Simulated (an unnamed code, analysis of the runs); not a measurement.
# From contact to tunnelling in a linear Rb chain, part 3 of 4

Aim: how does the conductance of a linear Rb chain fall as one bond is opened?

unnamed code; DFT PBE, plane waves, PAW; relaxation of a chain's period (the session's first sound run).

So far, conductance of the junction (G₀): step 4 (transmission, stretch of the bond -0.2 Å) 0.998; step 5 (stretch of the bond 0.3 Å) 0.994. Also conductance of the lead as this run defines it (G₀): step 3 (the perfect wire) 1.000.

## 6. Landauer integrals

This step: Landauer integrals over the computed T(E), interpolated linearly between its energies (analysis of the runs above).

Conductance and thermopower are moments of T(E) over the thermal window; sliding the window along E stands for a gate that leaves T(E) rigid.

Numbers from this step:

| Item | Value |
| --- | --- |
| conductance at 300 K, interpolated from T(E) | 0.9937 G₀ |
| thermopower at 300 K | -0.03408 μV/K |
| Lorenz number over L0 | 0.9988 |

T(E) held rigid; rough near sharp steps of T(E). Table of conductance at 300 K by shift of the leads' level:

| shift of the leads' level (eV) | conductance at 300 K (G₀) |
| --- | --- |
| -0.700 | 0.00473 |
| -0.600 | 0.163 |
| -0.500 | 0.796 |
| -0.350 | 0.972 |
| -0.250 | 0.984 |
| -0.150 | 0.990 |
| -0.050 | 0.993 |
| 0.100 | 0.993 |
| 0.200 | 0.993 |
| 0.300 | 0.994 |
| 0.400 | 0.995 |
| 0.550 | 0.996 |
| 0.650 | 0.997 |
| 0.750 | 0.997 |
| 0.850 | 0.998 |
| 1.000 | 0.998 |
| 1.100 | 0.998 |
| 1.200 | 0.998 |
| 1.300 | 0.984 |
| 1.450 | 0.419 |
| 1.550 | 0.926 |
| 1.650 | 0.998 |

T(E) held rigid; rough near sharp steps of T(E). Thermopower at 300 K against shift of the leads' level:

| shift of the leads' level (eV) | thermopower at 300 K (μV/K) |
| --- | --- |
| -0.700 | -509 |
| -0.600 | -203 |
| -0.500 | -37.9 |
| -0.350 | -1.81 |
| -0.250 | -0.615 |
| -0.150 | -0.324 |
| -0.050 | -0.115 |
| 0.100 | 0.0389 |
| 0.200 | 0.00117 |
| 0.300 | -0.0628 |
| 0.400 | -0.0817 |
| 0.550 | -0.0552 |
| 0.650 | -0.0427 |
| 0.750 | -0.0379 |
| 0.850 | -0.0319 |
| 1.000 | -0.0142 |
| 1.100 | 0.00401 |
| 1.200 | 0.251 |
| 1.300 | 5.81 |
| 1.450 | -7.32 |
| 1.550 | -21.5 |
| 1.650 | -1.07 |

The two levels move by half the bias each and T(E) is held rigid. Current from the zero-bias T(E) against bias:

| bias (V) | current from the zero-bias T(E) (μA) |
| --- | --- |
| 0.000 | 0 |
| 0.100 | 7.70 |
| 0.200 | 15.4 |
| 0.300 | 23.1 |
| 0.400 | 30.8 |
| 0.500 | 38.4 |
| 0.600 | 46.1 |
| 0.700 | 53.7 |
| 0.800 | 61.3 |
| 0.900 | 68.8 |
| 1.000 | 76.0 |
| 1.100 | 82.4 |
| 1.200 | 87.5 |
| 1.300 | 91.7 |
| 1.400 | 95.6 |
| 1.500 | 99.5 |
| 1.600 | 103 |
| 1.700 | 107 |
| 1.800 | 111 |
| 1.900 | 115 |
| 2.000 | 119 |

By hand, Mott's formula: S = −(π²k²T/3e) d ln T/dE, and π²k²T/3e = 7.33 μV/K × eV at 300 K. The computed T is 0.993 at -0.075 eV and 0.994 at +0.065 eV, so d ln T/dE ≈ 0.00439 per eV and S ≈ -0.0322 μV/K, against -0.0341 from the integrals.

The thermopower is -0.0341 μV/K. The Lorenz ratio is 1.00, where the Wiedemann-Franz law gives 1. Moving the level by up to 0.1 eV either way gives -0.21 to 0.039 μV/K.

## 7. Transmission between the leads, stretch of the bond 0.7 Å

This step: DFT PBE, plane waves, PAW; transmission of a junction in a chain (unnamed code).

The bond is now opened by 0.7 Å, the other bonds kept.

The cell differs from the one that the last finished run ended in (c 54.867 → 55.267 Å).

Contents of input.yaml:

```yaml
crystal:
  lattice:
    - [7.5, 0.0, 0.0]
    - [0.0, 7.5, 0.0]
    - [0.0, 0.0, 55.2671578366]
  atoms:
    - { symbol: Rb, position: [0.5, 0.5, 0.0] }
    - { symbol: Rb, position: [0.5, 0.5, 0.082277854] }
    - { symbol: Rb, position: [0.5, 0.5, 0.164555708] }
    - { symbol: Rb, position: [0.5, 0.5, 0.246833563] }
    - { symbol: Rb, position: [0.5, 0.5, 0.329111417] }
    - { symbol: Rb, position: [0.5, 0.5, 0.411389271] }
    - { symbol: Rb, position: [0.5, 0.5, 0.506332875] }
    - { symbol: Rb, position: [0.5, 0.5, 0.588610729] }
    - { symbol: Rb, position: [0.5, 0.5, 0.670888583] }
    - { symbol: Rb, position: [0.5, 0.5, 0.753166437] }
    - { symbol: Rb, position: [0.5, 0.5, 0.835444292] }
    - { symbol: Rb, position: [0.5, 0.5, 0.917722146] }
kpoints:
  mp_grid: { grid: [1, 1, 3] }
scf:
  occupations: { method: fermi_dirac, width: 0.05 }
hamiltonian:
  xc: pbe
output:
  transmission:
    e_range: [-2, 2]
    de: 0.035
    kmesh: [1, 1]
    reduced_basis: true
    leads: [[11, 0]]
  dos: { projected: true, e_range: [-4, 3] }
  write_potential: true
  write_density: true
  volumetric_format: npy
```

Launch:

```
dft run input.yaml --threads 4 --pin off --max-ram 8192MiB --backend cpu --events-out ev --progress --plain --runs-dir out
```

Numbers of over 12 decimals in the logs are rounded to 6 here.

The log of the run:

```text
[...]
Crystal: 12 atoms, lattice volume = 3108.778 Å³
Basis set: ecut = 420 eV, 60809 PW (Γ)
Bands: 66, of which v1, the nominal top of the filled ones, is band 54 counted from 1 (53 counted from 0)
Symmetry: 16 space group operations
[...]
k-points: 2 of 3
[...]
basis      : 497 plane waves across, 69 finite elements along
  points     : 1, standing for a mesh of 1 x 1
[...]
filled         : 2.2 meV over the level at which it is neutral
    channels       : 1.000000e0 a spin
[...]
junction   : crystal 0 to crystal 0, -2.27 to 48.45 Å
    transmission   : 9.626686e-1 a spin
[...]
conductance    : 1.3244e14 S/m² at 300 K (1.3243e14 on every other energy)
[...]
resistance     : 2.9082e-4 Ω µm² beyond half of each lead's own
[key lines of the parts left out:]
SCF converged after 9 iterations
Free energy (F): -39206.974920 eV
Fermi energy:    -1.175028 eV
```

Run time: 39 s. Hardware: 4 threads of Arm Neoverse V2, shared host; peak memory 2.6 GiB; 2.3 min of CPU time.

Table of transmission, one spin by energy, zero at the Fermi level:

| energy (eV) | transmission, one spin |
| --- | --- |
| -2.000 | 0 |
| -1.895 | 0 |
| -1.790 | 0 |
| -1.685 | 0 |
| -1.615 | 0 |
| -1.510 | 0 |
| -1.405 | 0 |
| -1.300 | 0 |
| -1.195 | 0 |
| -1.090 | 0 |
| -0.985 | 0 |
| -0.915 | 0 |
| -0.810 | 0 |
| -0.705 | 0 |
| -0.600 | 0 |
| -0.495 | 0.611 |
| -0.390 | 0.824 |
| -0.285 | 0.899 |
| -0.215 | 0.926 |
| -0.110 | 0.953 |
| -0.005 | 0.963 |
| 0.100 | 0.959 |
| 0.205 | 0.956 |
| 0.310 | 0.959 |
| 0.415 | 0.967 |
| 0.485 | 0.971 |
| 0.590 | 0.976 |
| 0.695 | 0.980 |
| 0.800 | 0.983 |
| 0.905 | 0.986 |
| 1.010 | 0.988 |
| 1.115 | 0.989 |
| 1.185 | 0.988 |
| 1.290 | 0.984 |
| 1.395 | 0.934 |
| 1.500 | 0.873 |
| 1.605 | 0.997 |
| 1.710 | 0.999 |
| 1.815 | 0.999 |
| 1.885 | 0.999 |

The conductance is 0.961 G₀, with 1 channel a spin open in the lead. The conductance is 0.97 times that of the last run that gave one. The lead's Hamiltonian steps by 0.9 meV, which the program lets pass, though it counts in the error estimate.

## 8. The open system, stretch of the bond 1.2 Å

The bond is now opened by 1.2 Å, the other bonds kept.

The cell differs from the one that the last finished run ended in (c 55.267 → 55.767 Å).

input.yaml, the sections that differ from step 7:

```yaml
crystal:
  lattice:
    - [7.5, 0.0, 0.0]
    - [0.0, 7.5, 0.0]
    - [0.0, 0.0, 55.7671578366]
  atoms:
    - { symbol: Rb, position: [0.5, 0.5, 0.0] }
    - { symbol: Rb, position: [0.5, 0.5, 0.081540163] }
    - { symbol: Rb, position: [0.5, 0.5, 0.163080326] }
    - { symbol: Rb, position: [0.5, 0.5, 0.24462049] }
    - { symbol: Rb, position: [0.5, 0.5, 0.326160653] }
    - { symbol: Rb, position: [0.5, 0.5, 0.407700816] }
    - { symbol: Rb, position: [0.5, 0.5, 0.510759021] }
    - { symbol: Rb, position: [0.5, 0.5, 0.592299184] }
    - { symbol: Rb, position: [0.5, 0.5, 0.673839347] }
    - { symbol: Rb, position: [0.5, 0.5, 0.75537951] }
    - { symbol: Rb, position: [0.5, 0.5, 0.836919674] }
    - { symbol: Rb, position: [0.5, 0.5, 0.918459837] }
# kpoints, scf, hamiltonian, output: as in step 7
```

The log of the run:

```text
[...]
Crystal: 12 atoms, lattice volume = 3136.903 Å³
Basis set: ecut = 420 eV, 61435 PW (Γ)
Bands: 66, of which v1, the nominal top of the filled ones, is band 54 counted from 1 (53 counted from 0)
Symmetry: 16 space group operations
[...]
k-points: 2 of 3
[...]
basis      : 497 plane waves across, 70 finite elements along
  points     : 1, standing for a mesh of 1 x 1
[...]
filled         : 2.2 meV over the level at which it is neutral
    channels       : 1.000000e0 a spin
[...]
junction   : crystal 0 to crystal 0, -2.27 to 48.95 Å
    transmission   : 8.793871e-1 a spin
[...]
conductance    : 1.2065e14 S/m² at 300 K (1.2061e14 on every other energy)
[...]
resistance     : 1.0290e-3 Ω µm² beyond half of each lead's own
[key lines of the parts left out:]
SCF converged after 9 iterations
Free energy (F): -39206.930906 eV
Fermi energy:    -1.186417 eV
```

Wall time 43 s (4 threads); peak memory 2.6 GiB; 2.5 min of CPU time.

The transmission, one spin by energy, zero at the Fermi level:

energy (eV), transmission, one spin and a bar:
```
    -2.00      0.000 
    -1.90      0.000 
    -1.79      0.000 
    -1.69      0.000 
    -1.58      0.000 
    -1.48      0.000 
    -1.37      0.000 
    -1.23      0.000 
    -1.12      0.000 
    -1.02      0.000 
    -0.92      0.000 
    -0.81      0.000 
    -0.70      0.000 
    -0.60      0.000 
    -0.49      0.307 #########
    -0.39      0.572 #################
    -0.28      0.718 ######################
    -0.18      0.808 ########################
    -0.07      0.867 ##########################
    -0.01      0.879 ##########################
     0.07      0.874 ##########################
     0.17      0.860 ##########################
     0.28      0.863 ##########################
     0.38      0.882 ##########################
     0.48      0.902 ###########################
     0.59      0.917 ############################
     0.69      0.930 ############################
     0.80      0.942 ############################
     0.91      0.952 #############################
     1.01      0.959 #############################
     1.11      0.961 #############################
     1.22      0.959 #############################
     1.36      0.912 ###########################
     1.47      0.000 
     1.57      0.988 ##############################
     1.68      0.999 ##############################
     1.78      0.999 ##############################
     1.89      0.999 ##############################
     1.99      0.999 ##############################
```

The conductance is 0.876 G₀, with 1 channel a spin open in the lead. The conductance is 0.91 times that of the last run that gave one. The lead's Hamiltonian steps by 1.4 meV, which the program lets pass, though it counts in the error estimate.

## 9. Transmission, stretch of the bond 1.8 Å

The bond is now opened by 1.8 Å, the other bonds kept.

The cell differs from the one that the last finished run ended in (c 55.767 → 56.367 Å).

Contents of input.yaml:

```yaml
crystal:
  lattice:
    - [7.5, 0.0, 0.0]
    - [0.0, 7.5, 0.0]
    - [0.0, 0.0, 56.3671578366]
  atoms:
    - { symbol: Rb, position: [0.5, 0.5, 0.0] }
    - { symbol: Rb, position: [0.5, 0.5, 0.080672209] }
    - { symbol: Rb, position: [0.5, 0.5, 0.161344419] }
    - { symbol: Rb, position: [0.5, 0.5, 0.242016628] }
    - { symbol: Rb, position: [0.5, 0.5, 0.322688837] }
    - { symbol: Rb, position: [0.5, 0.5, 0.403361046] }
    - { symbol: Rb, position: [0.5, 0.5, 0.515966744] }
    - { symbol: Rb, position: [0.5, 0.5, 0.596638954] }
    - { symbol: Rb, position: [0.5, 0.5, 0.677311163] }
    - { symbol: Rb, position: [0.5, 0.5, 0.757983372] }
    - { symbol: Rb, position: [0.5, 0.5, 0.838655581] }
    - { symbol: Rb, position: [0.5, 0.5, 0.919327791] }
kpoints:
  mp_grid: { grid: [1, 1, 3] }
scf:
  occupations: { method: fermi_dirac, width: 0.05 }
hamiltonian:
  xc: pbe
output:
  transmission:
    e_range: [-2, 2]
    de: 0.035
    kmesh: [1, 1]
    reduced_basis: true
    leads: [[11, 0]]
  dos: { projected: true, e_range: [-4, 3] }
  write_potential: true
  write_density: true
  volumetric_format: npy
  elf: true
```

The log of the run:

```text
[...]
Crystal: 12 atoms, lattice volume = 3170.653 Å³
Basis set: ecut = 420 eV, 62053 PW (Γ)
Bands: 66, of which v1, the nominal top of the filled ones, is band 54 counted from 1 (53 counted from 0)
Symmetry: 16 space group operations
[...]
k-points: 2 of 3
[...]
basis      : 497 plane waves across, 70 finite elements along
  points     : 1, standing for a mesh of 1 x 1
[...]
filled         : 2.2 meV over the level at which it is neutral
    channels       : 1.000000e0 a spin
[...]
junction   : crystal 0 to crystal 0, -2.27 to 49.55 Å
    transmission   : 7.182284e-1 a spin
[...]
conductance    : 9.8011e13 S/m² at 300 K (9.7948e13 on every other energy)
[...]
resistance     : 2.9433e-3 Ω µm² beyond half of each lead's own
[key lines of the parts left out:]
SCF converged after 10 iterations
Free energy (F): -39206.882234 eV
Fermi energy:    -1.197943 eV
```

The job ended after 40 s (4 threads; peak memory 2.7 GiB).

The conductance is 0.712 G₀, with 1 channel a spin open in the lead. The conductance is 0.81 times that of the last run that gave one. The lead's Hamiltonian steps by 1.9 meV, which the program lets pass, though it counts in the error estimate.

## 10. Landauer integrals, box 7.5 × 7.5 × 56.4 Å

This step: Landauer integrals over the computed T(E), interpolated linearly between its energies (analysis of the runs above).

This step gave:

- conductance at 300 K, interpolated from T(E): 0.7109 G₀
- thermopower at 300 K: -0.9361 μV/K
- Lorenz number over L0: 0.9727

T(E) held rigid; rough near sharp steps of T(E). Table of conductance at 300 K by shift of the leads' level:

shift of the leads' level (eV), log10 conductance at 300 K (G₀) and a bar from the least value:
```
   -0.600       -1.9 
   -0.550       -1.3 ##########
   -0.500       -0.9 ################
   -0.400       -0.5 ######################
   -0.350       -0.4 #######################
   -0.300       -0.3 #########################
   -0.250       -0.3 #########################
   -0.150       -0.2 ###########################
   -0.100       -0.2 ###########################
   -0.050       -0.2 ############################
    0.000       -0.1 ############################
    0.050       -0.1 ############################
    0.150       -0.2 ###########################
    0.200       -0.2 ###########################
    0.250       -0.2 ###########################
    0.300       -0.2 ############################
    0.350       -0.1 ############################
    0.450       -0.1 ############################
    0.500       -0.1 ############################
    0.550       -0.1 ############################
    0.600       -0.1 ############################
    0.700       -0.1 #############################
    0.750       -0.1 #############################
    0.800       -0.1 #############################
    0.850       -0.1 #############################
    0.900       -0.1 #############################
    1.000       -0.1 #############################
    1.050        0.0 #############################
    1.100        0.0 #############################
    1.150        0.0 #############################
    1.200        0.0 #############################
    1.300       -0.1 #############################
    1.350       -0.1 ############################
    1.400       -0.3 #########################
    1.450       -0.5 ######################
    1.550       -0.1 #############################
    1.600        0.0 ##############################
    1.650        0.0 ##############################
```

T(E) held rigid; rough near sharp steps of T(E). Thermopower at 300 K against shift of the leads' level:

shift of the leads' level (eV), thermopower at 300 K (μV/K) and a bar from the least value:
```
   -0.600       -280 
   -0.500        -95 ##################
   -0.400        -41 #######################
   -0.300        -22 #########################
   -0.150        -12 ##########################
   -0.050         -4 ##########################
    0.050          1 ###########################
    0.150          2 ###########################
    0.250         -1 ###########################
    0.350         -4 ###########################
    0.450         -4 ###########################
    0.600         -3 ###########################
    0.700         -2 ###########################
    0.800         -2 ###########################
    0.900         -2 ###########################
    1.000         -1 ###########################
    1.100          0 ###########################
    1.200          1 ###########################
    1.350         32 ##############################
    1.450        -14 ##########################
    1.550        -33 ########################
    1.650         -2 ###########################
```

The two levels move by half the bias each and T(E) is held rigid. Current from the zero-bias T(E) against bias:

| bias (V) | current from the zero-bias T(E) (μA) |
| --- | --- |
| 0.000 | 0 |
| 0.100 | 5.49 |
| 0.200 | 10.9 |
| 0.300 | 16.1 |
| 0.400 | 21.0 |
| 0.500 | 25.8 |
| 0.600 | 30.3 |
| 0.700 | 34.6 |
| 0.800 | 38.7 |
| 0.900 | 42.6 |
| 1.000 | 46.2 |
| 1.100 | 49.5 |
| 1.200 | 52.7 |
| 1.300 | 55.8 |
| 1.400 | 59.0 |
| 1.500 | 62.2 |
| 1.600 | 65.5 |
| 1.700 | 68.8 |
| 1.800 | 72.2 |
| 1.900 | 75.6 |
| 2.000 | 79.0 |

The thermopower is -0.936 μV/K. The Lorenz ratio is 0.97, where the Wiedemann-Franz law gives 1. Moving the level by up to 0.1 eV either way gives -8.2 to 2.2 μV/K.

## 11. Transmission, stretch of the bond 2.5 Å

This step: DFT PBE, plane waves, PAW; transmission of a junction in a chain (unnamed code).

The bond is now opened by 2.5 Å, the other bonds kept.

The cell differs from the one that the last finished run ended in (c 56.367 → 57.067 Å).

Contents of input.yaml:

```yaml
crystal:
  lattice:
    - [7.5, 0.0, 0.0]
    - [0.0, 7.5, 0.0]
    - [0.0, 0.0, 57.0671578366]
  atoms:
    - { symbol: Rb, position: [0.5, 0.5, 0.0] }
    - { symbol: Rb, position: [0.5, 0.5, 0.079682664] }
    - { symbol: Rb, position: [0.5, 0.5, 0.159365328] }
    - { symbol: Rb, position: [0.5, 0.5, 0.239047991] }
    - { symbol: Rb, position: [0.5, 0.5, 0.318730655] }
    - { symbol: Rb, position: [0.5, 0.5, 0.398413319] }
    - { symbol: Rb, position: [0.5, 0.5, 0.521904017] }
    - { symbol: Rb, position: [0.5, 0.5, 0.601586681] }
    - { symbol: Rb, position: [0.5, 0.5, 0.681269345] }
    - { symbol: Rb, position: [0.5, 0.5, 0.760952009] }
    - { symbol: Rb, position: [0.5, 0.5, 0.840634672] }
    - { symbol: Rb, position: [0.5, 0.5, 0.920317336] }
kpoints:
  mp_grid: { grid: [1, 1, 3] }
scf:
  occupations: { method: fermi_dirac, width: 0.05 }
hamiltonian:
  xc: pbe
output:
  transmission:
    e_range: [-2, 2]
    de: 0.035
    kmesh: [1, 1]
    reduced_basis: true
    leads: [[11, 0]]
  dos: { projected: true, e_range: [-4, 3] }
  write_potential: true
  write_density: true
  volumetric_format: npy
```

The log of the run:

```text
[...]
Crystal: 12 atoms, lattice volume = 3210.028 Å³
Basis set: ecut = 420 eV, 62807 PW (Γ)
Bands: 66, of which v1, the nominal top of the filled ones, is band 54 counted from 1 (53 counted from 0)
Symmetry: 16 space group operations
[...]
k-points: 2 of 3
[...]
basis      : 497 plane waves across, 71 finite elements along
  points     : 1, standing for a mesh of 1 x 1
[...]
filled         : 2.3 meV over the level at which it is neutral
    channels       : 1.000000e0 a spin
[...]
junction   : crystal 0 to crystal 0, -2.27 to 50.25 Å
    transmission   : 4.823025e-1 a spin
[...]
conductance    : 6.5322e13 S/m² at 300 K (6.5244e13 on every other energy)
[...]
resistance     : 8.0491e-3 Ω µm² beyond half of each lead's own
[key lines of the parts left out:]
SCF converged after 11 iterations
Free energy (F): -39206.840868 eV
Fermi energy:    -1.209232 eV
```

Run time: 42 s. Hardware: 4 threads; peak memory 2.7 GiB; 2.5 min of CPU time.

The conductance is 0.474 G₀, with 1 channel a spin open in the lead. The conductance is 0.67 times that of the last run that gave one. The lead's Hamiltonian steps by 2.3 meV, which the program lets pass, though it counts in the error estimate.

(Continued in part 4 of 4.)

[Logs are printed without paths, hosts, clocks, repeated set-up lines and the standing remarks that a program may print on its own settings, such as how far it seeks lower states.]

[Hosts, paths, dates, database ids (printed as entryN), source tags and the programs' standing remarks are cut or masked in the printed files.]
